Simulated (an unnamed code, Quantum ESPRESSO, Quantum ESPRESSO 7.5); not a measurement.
## Band edges of 1T-TiTe2, 1 layer under strain

How do the band edges of 1T-TiTe2, 1 layer move against the vacuum when the sheet is stretched?

Method: plane-wave DFT, PBE, GBRV ultrasoft pseudopotentials (geometry by the unnamed code with PAW datasets; geometry under PBE), in Quantum ESPRESSO 7.5.

### 1. The starting structure

The cell holds 3 atoms: 2 Te and 1 Ti. Its edges and angles: a = 3.750 Å, b = 3.750 Å, c = 18.676 Å, α = 90.0°, β = 90.0°, γ = 120.0°. It derives from TiTe2. Vacuum lies along c.

### 2. Geometry from the unnamed code

The geometry comes first, from a plane-wave PAW code, so that the later runs on this slab share one structure.

File input.yaml:

```yaml
crystal:
  lattice:
    - [3.75, 0.0, 0.0]
    - [-1.875, 3.2475952642, 0.0]
    - [0.0, 0.0, 18.6759216531]
  atoms:
    - { symbol: Te, position: [0.6666666667, 0.3333333333, 0.4015866065] }
    - { symbol: Ti, position: [0.0, 0.0, 0.5] }
    - { symbol: Te, position: [0.3333333333, 0.6666666667, 0.5984133935] }
kpoints:
  mp_grid: { grid: [12, 12, 1] }
hamiltonian:
  xc: pbe
scf:
  occupations: { method: fermi_dirac, width: 0.05 }
  convergence: { dr2_threshold: 1.0e-08 }
efield:
  axis: 3
  dipole_correction: true
  ramp_position: 0.97
  ramp_width: 0.04
relax:
  f_tol: 0.01
  cell: { fix: [c, alpha, beta] }
output:
  write_potential: true
  write_density: true
  volumetric_format: npy
```

On the command line:

```sh
$ dft run input.yaml --threads 2 --pin off --max-ram 4096MiB --backend cpu --events-out ev --progress --plain --runs-dir out
```

Numbers of over 12 decimals in the logs are rounded to 6 here.

The program printed:

```text
Warning: relax.cell: scf.convergence.dr2_threshold = 1e-8 eV is looser than the 3e-10 eV advised for a relaxation that steers and ends on the stress (1e-10 eV for each atom of the cell: 3). What an SCF threshold leaves in a stress goes as its square root, and in the free energy as the threshold itself, and one threshold admits the most on a small cell: [figures from the program's tests cut] Set scf.convergence.dr2_threshold to 3e-10 eV or tighter. The threshold is an SCF's pass mark: one that does not reach it within its budget of iterations ends unconverged, or closes short of it on a stop that the run arms, and scf.convergence.dr2_threshold's page says what that costs each kind of run
Engine: dft, aarch64-unknown-linux-gnu
Pseudopotentials: kind: paw
Pseudopotential: Te, paw, valence charge 16, recommended cutoff 420 eV (normal), Te.paw
Pseudopotential: Ti, paw, valence charge 12, recommended cutoff 420 eV (normal), Ti.paw
Functional definition: PBE
  parameter kappa = 0.804
  parameter beta = 0.066725
  exchange = pbe_x(kappa = kappa, mu = beta*pi^2/3)
  correlation = pbe_c(beta = beta)
Crystal: 3 atoms, lattice volume = 227.444 Å³
Basis set: ecut = 420 eV, 4491 PW (Γ), exchange–correlation on 54×54×250 points (8 copies of the dense FFT grid, shifted against one another)
Bands: 27, of which v1, the nominal top of the filled ones, is band 22 counted from 1 (21 counted from 0)
Symmetry: 6 space group operations
k-points: 19 of 144 (time reversal used)
Non-local potential: Te, projectors of the file, l = 0: 2, l = 1: 2, l = 2: 2, l = 3: 2
Non-local potential: Ti, projectors of the file, l = 0: 3, l = 1: 2, l = 2: 3, l = 3: 1
PAW form: soft (Blöchl's): semilocal exchange-correlation on the pseudo side does not see the compensation charge
PAW one-centre angular grid: Te, 590 points (default); XC on 64 Gauss nodes
PAW one-centre angular grid: Ti, 590 points (default); XC on 64 Gauss nodes
Initial density: superposition of atomic densities (neutral atoms: chi_scale 0, normalization atom), corrected by the library's trained network
Initial wavefunctions: pseudopotential atomic-orbital guess
Functional: x = pbe(κ = 0.804, μ = 0.219515), c = pbe(β = 0.066725)
SCF iter   1: F=—  HF=-16461.593157 eV  |F-HF|=—  |Δ(HF+E_count)|=         —  Δρ=2.18e-3  dr2=2.83e-2  ethr=1.77e-3  p=0.000 e·Å  D=1.41e-4 V/Å  ΔV_dip=-0.00 eV  dr2_dipole=6.50e-7  V_vac-E_F(+/−)=4.75/4.75 eV  ⟨swp⟩=8.8  Hψ=2596  notcnv=0
efield: sawtooth ramp at fractional position 0.9700 (set: `efield.ramp_position`, or a place that a band, a saddle search or an elastic batch's reference lends), width 0.0400; the density the first Hamiltonian is built on has a dipole p = 0.000 e·Å; the dipole correction subtracts the counter field D = 1.41e-4 V/Å, which shifts the + side's vacuum level by -0.00 eV against the − side's; the planar-averaged density in the ramp window peaks in size at 3.5e-5 e/Å³
preconditioner: auto → LDOS  [metal: Δε(μ)=0.027 eV  Ē_g=5.981 eV  σ=0.050 eV  W_gap=0.13  n_scr=42 (ndim 8)  ℏωp=9.8 eV  f_vac=0.603  D(μ)=1.48/eV (n_scr^D=6)  β→1.0]
SCF iter   2: F=—  HF=-16461.598376 eV  |F-HF|=—  |Δ(HF+E_count)|=   5.22e-3  Δρ=2.69e-3  dr2=5.78e-2  ethr=6.44e-5  p=-0.000 e·Å  D=-1.39e-4 V/Å  ΔV_dip=0.00 eV  dr2_dipole=1.08e-6  V_vac-E_F(+/−)=4.89/4.89 eV  ⟨swp⟩=3.3  Hψ=1253  notcnv=0
SCF iter   3: F=—  HF=-16461.593261 eV  |F-HF|=—  |Δ(HF+E_count)|=   5.11e-3  Δρ=3.34e-4  dr2=8.22e-4  ethr=6.44e-5  p=-0.000 e·Å  D=-1.11e-5 V/Å  ΔV_dip=0.00 eV  dr2_dipole=7.27e-10  V_vac-E_F(+/−)=4.76/4.76 eV  ⟨swp⟩=2.0  Hψ=722  notcnv=0
SCF iter   4: F=—  HF=-16461.593182 eV  |F-HF|=—  |Δ(HF+E_count)|=   7.91e-5  Δρ=1.50e-4  dr2=8.50e-5  ethr=1.87e-6  p=0.000 e·Å  D=1.29e-6 V/Å  ΔV_dip=-0.00 eV  dr2_dipole=1.81e-9  V_vac-E_F(+/−)=4.79/4.79 eV  ⟨swp⟩=2.0  Hψ=834  notcnv=0
SCF iter   5: F=—  HF=-16461.593110 eV  |F-HF|=—  |Δ(HF+E_count)|=   7.26e-5  Δρ=3.29e-5  dr2=5.07e-6  ethr=1.93e-7  p=-0.000 e·Å  D=-5.85e-6 V/Å  ΔV_dip=0.00 eV  dr2_dipole=4.05e-13  V_vac-E_F(+/−)=4.78/4.78 eV  ⟨swp⟩=2.0  Hψ=912  notcnv=0
SCF iter   6: F=—  HF=-16461.593092 eV  |F-HF|=—  |Δ(HF+E_count)|=   1.78e-5  Δρ=9.51e-6  dr2=1.53e-7  ethr=1.15e-8  p=-0.000 e·Å  D=-4.71e-6 V/Å  ΔV_dip=0.00 eV  dr2_dipole=3.51e-11  V_vac-E_F(+/−)=4.78/4.78 eV  ⟨swp⟩=2.3  Hψ=928  notcnv=0
SCF iter   7: F=-16461.593092 eV  HF=-16461.593092 eV  |F-HF|=7.51e-8  |Δ(HF+E_count)|=   4.05e-7  Δρ=2.57e-6  dr2=8.59e-9  ethr=2.27e-11  p=-0.000 e·Å  D=-6.15e-6 V/Å  ΔV_dip=0.00 eV  dr2_dipole=4.40e-11  V_vac-E_F(+/−)=4.78/4.78 eV  ⟨swp⟩=7.1  Hψ=3617  notcnv=0
SCF 1 converged in 7 iterations: F = -16461.593092 eV  dr2 = 8.59e-9
  greatest PAW one-centre occupation: 0.999 electrons in one spin orbital (limit 2), on the Ti atom at site 1 (counted from 0), in its partial waves of l = 0
relax step   1: F+E_penalty+E_count = -16461.59309232 eV  Δ(F+E_penalty+E_count) = +0.000e0 eV  max|allowed force component| = 7.298e-1 eV/Å  Δτ_max = 0.0000 Å  P = -1.158 GPa  Ω = 227.444 Å³  fix = [c, alpha, beta]  reactions: c -1.890 GPa  (7 SCF iters, accepted)
Crystal: 3 atoms, lattice volume = 228.972 Å³
Basis set: ecut = 420 eV, 4515 PW (Γ), exchange–correlation on 54×54×250 points (8 copies of the dense FFT grid, shifted against one another)
Initial density: handed on by an earlier stage of this run
Initial wavefunctions: those handed on with the density
iter 1 solved again at ethr=5.88e-4 eV; its pass at ethr=3.10e-3 eV (dr2=2.59e-1 eV) is discarded
SCF iter   1: F=—  HF=-16461.609241 eV  |F-HF|=—  |Δ(HF+E_count)|=         —  Δρ=7.33e-3  dr2=2.62e-1  ethr=5.88e-4  p=0.000 e·Å  D=7.48e-6 V/Å  ΔV_dip=-0.00 eV  dr2_dipole=7.10e-10  V_vac-E_F(+/−)=5.00/5.01 eV  ⟨swp⟩=1.3  Hψ=2855  notcnv=0
efield: sawtooth ramp at fractional position 0.9700 (set: `efield.ramp_position`, or a place that a band, a saddle search or an elastic batch's reference lends), width 0.0400; the density the first Hamiltonian is built on has a dipole p = 0.000 e·Å; the dipole correction subtracts the counter field D = 7.48e-6 V/Å, which shifts the + side's vacuum level by -0.00 eV against the − side's; the planar-averaged density in the ramp window peaks in size at 4.4e-6 e/Å³
preconditioner: auto → LDOS  [metal: Δε(μ)=0.070 eV  Ē_g=6.157 eV  σ=0.050 eV  W_gap=0.33  n_scr=42 (ndim 8)  ℏωp=9.8 eV  f_vac=0.626  D(μ)=1.39/eV (n_scr^D=6)  β→1.0]
[...]
SCF iter   5: F=—  HF=-16461.663006 eV  |F-HF|=—  |Δ(HF+E_count)|=   3.88e-5  Δρ=5.25e-5  dr2=6.32e-6  ethr=3.85e-7  p=-0.000 e·Å  D=-4.39e-6 V/Å  ΔV_dip=0.00 eV  dr2_dipole=2.57e-12  V_vac-E_F(+/−)=4.86/4.86 eV  ⟨swp⟩=2.0  Hψ=912  notcnv=0
SCF iter   6: F=—  HF=-16461.662937 eV  |F-HF|=—  |Δ(HF+E_count)|=   6.83e-5  Δρ=1.26e-5  dr2=1.86e-7  ethr=1.44e-8  p=-0.000 e·Å  D=-5.03e-6 V/Å  ΔV_dip=0.00 eV  dr2_dipole=5.01e-14  V_vac-E_F(+/−)=4.86/4.86 eV  ⟨swp⟩=2.0  Hψ=671  notcnv=0
SCF iter   7: F=—  HF=-16461.662938 eV  |F-HF|=—  |Δ(HF+E_count)|=   6.57e-7  Δρ=2.14e-6  dr2=1.25e-8  ethr=4.24e-10  p=-0.000 e·Å  D=-5.22e-6 V/Å  ΔV_dip=0.00 eV  dr2_dipole=1.52e-16  V_vac-E_F(+/−)=4.86/4.86 eV  ⟨swp⟩=2.4  Hψ=771  notcnv=0
SCF iter   8: F=-16461.662938 eV  HF=-16461.662938 eV  |F-HF|=1.06e-9  |Δ(HF+E_count)|=   2.51e-8  Δρ=3.56e-7  dr2=2.29e-10  ethr=2.27e-11  p=-0.000 e·Å  D=-5.28e-6 V/Å  ΔV_dip=0.00 eV  dr2_dipole=2.48e-16  V_vac-E_F(+/−)=4.86/4.86 eV  ⟨swp⟩=8.8  Hψ=2879  notcnv=0
SCF 3 converged in 8 iterations: F = -16461.662938 eV  dr2 = 2.29e-10
relax step   3: F+E_penalty+E_count = -16461.66293794 eV  Δ(F+E_penalty+E_count) = -6.985e-2 eV  max|allowed force component| = 5.661e-2 eV/Å  Δτ_max = 0.0907 Å  P = -0.117 GPa  Ω = 228.469 Å³  energy of the carried Pulay correction = -5.043e-5 eV  fix = [c, alpha, beta]  reactions: c -0.139 GPa  (8 SCF iters, accepted)
[...]
relax step   4: F+E_penalty+E_count = -16461.66341323 eV  Δ(F+E_penalty+E_count) = -4.753e-4 eV  max|allowed force component| = 4.721e-3 eV/Å  Δτ_max = 0.0057 Å  P = -0.001 GPa  Ω = 228.032 Å³  energy of the carried Pulay correction = -2.893e-5 eV  fix = [c, alpha, beta]  reactions: c +0.011 GPa  (6 SCF iters, accepted)
Initial wavefunctions: pseudopotential atomic-orbital guess (no wavefunctions were taken with the density)
iter 1 solved again at ethr=9.01e-7 eV; its pass at ethr=3.10e-3 eV (dr2=3.96e-4 eV) is discarded
SCF iter   1: F=—  HF=-16461.662938 eV  |F-HF|=—  |Δ(HF+E_count)|=         —  Δρ=4.24e-5  dr2=9.34e-8  ethr=9.01e-7  p=-0.000 e·Å  D=-4.62e-6 V/Å  ΔV_dip=0.00 eV  dr2_dipole=1.60e-13  V_vac-E_F(+/−)=4.86/4.86 eV  ⟨swp⟩=3.4  Hψ=3821  notcnv=0
efield: sawtooth ramp at fractional position 0.9700 (set: `efield.ramp_position`, or a place that a band, a saddle search or an elastic batch's reference lends), width 0.0400; the density the first Hamiltonian is built on has a dipole p = -0.000 e·Å; the dipole correction subtracts the counter field D = -4.62e-6 V/Å, which shifts the + side's vacuum level by +0.00 eV against the − side's; the planar-averaged density in the ramp window peaks in size at 5.5e-6 e/Å³
eigensolver tolerance schedule: the retry pair's looser diagonalisation over-reported the residual by 4244.67 of it (diagonalisation noise at an unbounded share of the residual, at the tolerance the schedule requests for it); recorded, not acted on — ethr = c·dr2/N_el stays at c = 1.0e-1
preconditioner: auto → LDOS  [metal: Δε(μ)=0.046 eV  Ē_g=6.108 eV  σ=0.050 eV  W_gap=0.23  n_scr=42 (ndim 8)  ℏωp=9.8 eV  f_vac=0.612  D(μ)=1.29/eV (n_scr^D=6)  β→1.0]
SCF iter   2: F=—  HF=-16461.663444 eV  |F-HF|=—  |Δ(HF+E_count)|=   5.06e-4  Δρ=2.20e-6  dr2=1.12e-8  ethr=2.12e-10  p=-0.000 e·Å  D=-5.00e-6 V/Å  ΔV_dip=0.00 eV  dr2_dipole=2.02e-14  V_vac-E_F(+/−)=4.86/4.86 eV  ⟨swp⟩=3.7  Hψ=1183  notcnv=0
SCF iter   3: F=-16461.663444 eV  HF=-16461.663444 eV  |F-HF|=4.00e-7  |Δ(HF+E_count)|=   4.04e-7  Δρ=1.50e-6  dr2=6.28e-9  ethr=2.27e-11  p=-0.000 e·Å  D=-4.77e-6 V/Å  ΔV_dip=0.00 eV  dr2_dipole=7.62e-13  V_vac-E_F(+/−)=4.86/4.86 eV  ⟨swp⟩=11.9  Hψ=3558  notcnv=0
SCF 5 converged in 3 iterations: F = -16461.663444 eV  dr2 = 6.28e-9
relax step   5: F+E_penalty+E_count = -16461.66344433 eV  Δ(F+E_penalty+E_count) = -3.110e-5 eV  max|allowed force component| = 4.717e-3 eV/Å  Δτ_max = 0.0000 Å  P = -0.000 GPa  Ω = 228.032 Å³  fix = [c, alpha, beta]  reactions: c +0.011 GPa  stress off target by 6.25e-3 GPa on what of the cell is left free  SCF on the basis re-selected at this cell (its energy is not comparable with the rows above)  (3 SCF iters)
basis re-selected at this cell: Δ(F+E_penalty+E_count) = -3.110e-5 eV, ΔP = +0.000 GPa vs the last step (what re-selecting the basis moved, of the pressure what is left beyond the Pulay correction that the steps carried, after the strain that the cell walked since its last selection, with what the two solves' SCF thresholds leave and, on support functions, any second-order correction that the steps lacked; it is no m [...]
WARN: The input density's exchange-correlation potential varies sharply where the density is thin. Do not read a vacuum level from v_tot or v_xc, or from such a field of the output density. On a cell that repeats whose density bears no net charge and no dipole along the vacuum's axis use v_es (v_loc + v_h of the components); under efield.dipole_correction with no amplitude use v_es + v_field, which holds any external [...]
SCF converged after 3 iterations
Free energy (F): -16461.663444 eV
Harris-Foulkes:  -16461.663444 eV  (|F-HF|=4.00e-7)
Internal energy: -16461.652931 eV  (E = F + TS)
E sigma→0 (E₀):  -16461.658188 eV
Entropy (-TS):   -0.010513 eV (-3.504 meV/atom)
Fermi energy:    0.444120 eV
Dipole field:    D = -0.000004 V/Å  (p = -0.000005 e·Å, saw-weighted, corrected)
Work function:   Φ+ = 4.8583 eV   Φ− = 4.8582 eV
Levels:          The Fermi level and band energies are counted from a zero that moves with the ramp; work functions are not
--- Per-component energies (eV) ---
  E_band       = -1095.334957
  E_kinetic    = 632.092048
  E_local      = -25701.269113  (includes V_loc(G=0)·N_el)
  E_nonlocal   = -612.125453
  E_hartree    = 12923.474784
  E_xc         = -345.926564
  E_vxc        = -330.020196  (∫ρ·V_xc dr)
  E_paw        = -10372.421388  (= ΣΔE_a)
  E_vpaw       = -930.959053  (= ΣTr[D̂ρ^β])
  E_aug_tail   = -0.000219  (compensation charges beyond the density's cutoff)
  E_efield     = 0.000000  (sawtooth field / dipole correction)
  E_vefield    = 0.000030  (∫n·V_field dr)
  E_ewald      = 7014.522974
  E_smearing   = -0.010513  (= −TS)
  E_closure    = 0.000000  (closes the sum)
  Σ components = -16461.663444   (vs F -16461.663444, Δ=0.00e0)
--- Forces (eV/Å), atoms counted from 1 ---
  atom   1  Te     0.00000000     0.00000000    -0.00471745
  atom   2  Ti    -0.00000000    -0.00000000    -0.00000011
  atom   3  Te    -0.00000000    -0.00000000     0.00471737
  max |Σ_I F_I| component: 1.84e-7 eV/Å
--- Stress (GPa, compression-positive) ---
       -0.006247      -0.000000      -0.000000
       -0.000000      -0.006247      -0.000000
       -0.000000      -0.000000       0.011472
  P = ⅓ Tr σ = -0.0003 GPa (-0.003 kbar)
--- Band table (eV; the first three rows and the last of 19) ---
  k-point 0: bands = [... 18 lower, -1.0086, -0.9693, 0.8841, 0.8841, 0.9620, 1.5965, 1.5965, 3.8148, ... 1 higher]
  k-point 1: bands = [... 18 lower, -0.9982, -0.6293, 0.4147, 0.6571, 0.9112, 1.6139, 1.7491, 3.3638, ... 1 higher]
  k-point 2: bands = [... 18 lower, -0.9859, -0.7326, -0.4254, 0.2854, 0.8153, 1.6873, 1.8982, 2.7663, ... 1 higher]
  k-point 18: bands = [... 18 lower, -3.1499, -2.2388, -1.4770, -1.4770, 1.5210, 1.6680, 1.6680, 2.8792, ... 1 higher]
--- Relaxed structure (4 steps of the walk, 3 accepted, 1 SCFs on fresh bases) ---
  F+E_penalty+E_count = -16461.66344433 eV   max|allowed force component| = 4.717e-3 eV/Å   (the final SCF, on the basis selected at the relaxed cell)
  cell:  # Å, volume = 228.0318 Å³
    - [3.754839, 0.0, 0]
    - [-1.877420, 3.251786, 0]
    - [0, 0, 18.6759216531]
  atoms:
    - { symbol: Te, position: [0.666667, 0.333333, 0.406752] }
    - { symbol: Ti, position: [0, 0, 0.500000] }
    - { symbol: Te, position: [0.333333, 0.666667, 0.593248] }
```

Run time: 19 s. Hardware: 2 threads of Arm Neoverse V2, shared host; peak memory 0.49 GiB.

Relaxation path:

```
step  energy less that of the first step (eV)  largest force component (eV/Å)  pressure (GPa)  volume (Å³)
   1                                   0.0000                          0.7298           -1.16       227.44
   2                                   0.0095                          0.8554            1.31       228.97
   3                                  -0.0698                          0.0566           -0.12       228.47
   4                                  -0.0703                          0.0047            0.00       228.03
  5*                                  -0.0704                          0.0047            0.00       228.03
```

Relaxation steps marked * repeat the geometry before them on a plane-wave basis chosen anew for their cell, so energy and pressure can jump there. Relaxation step 2 was tried and not accepted.

```
cell as run  before  after  change
      a (Å)   3.750  3.755  +0.1 %
      b (Å)   3.750  3.755  +0.1 %
```

The atoms that moved most (Å, along periodic axes as changes of fractional coordinates times the final cell, across vacuum about the mean position):

```
atom     dx     dy      dz  length
 Te3  0.000  0.000  -0.096   0.096
 Te1  0.000  0.000   0.096   0.096
```

Final coordinates:

```xyz
3
Lattice="3.7548 0.0000 0.0000 -1.8774 3.2518 0.0000 0.0000 0.0000 18.6759" Properties=species:S:1:pos:R:3
Te    1.8774    1.0839    7.5965
Ti    0.0000    0.0000    9.3380
Te    0.0000    2.1679   11.0794
```

Numbers from this step:

- free energy: -16461.6634 eV
- energy at zero smearing: -16461.6582 eV
- smearing term TS: 0.01051 eV
- Fermi energy: 0.4441 eV
- symmetry operations: 6
- work function of the upper face: 4.858 eV
- work function of the lower face: 4.858 eV
- dipole along the normal: -4.63e-6 e·Å

[end of part 1 of 3]

[Logs are printed without paths, hosts, clocks, repeated set-up lines and the standing remarks that a program may print on its own settings, such as how far it seeks lower states.]

[Hosts, paths, dates, database ids (printed as entryN), source tags and the programs' standing remarks are cut or masked in the printed files.]

[Maps of the electrostatic potential energy from the unnamed code leave out the sawtooth potential of an applied field or a dipole correction, so their vacuum need not be flat; planar profiles and work functions include it.]
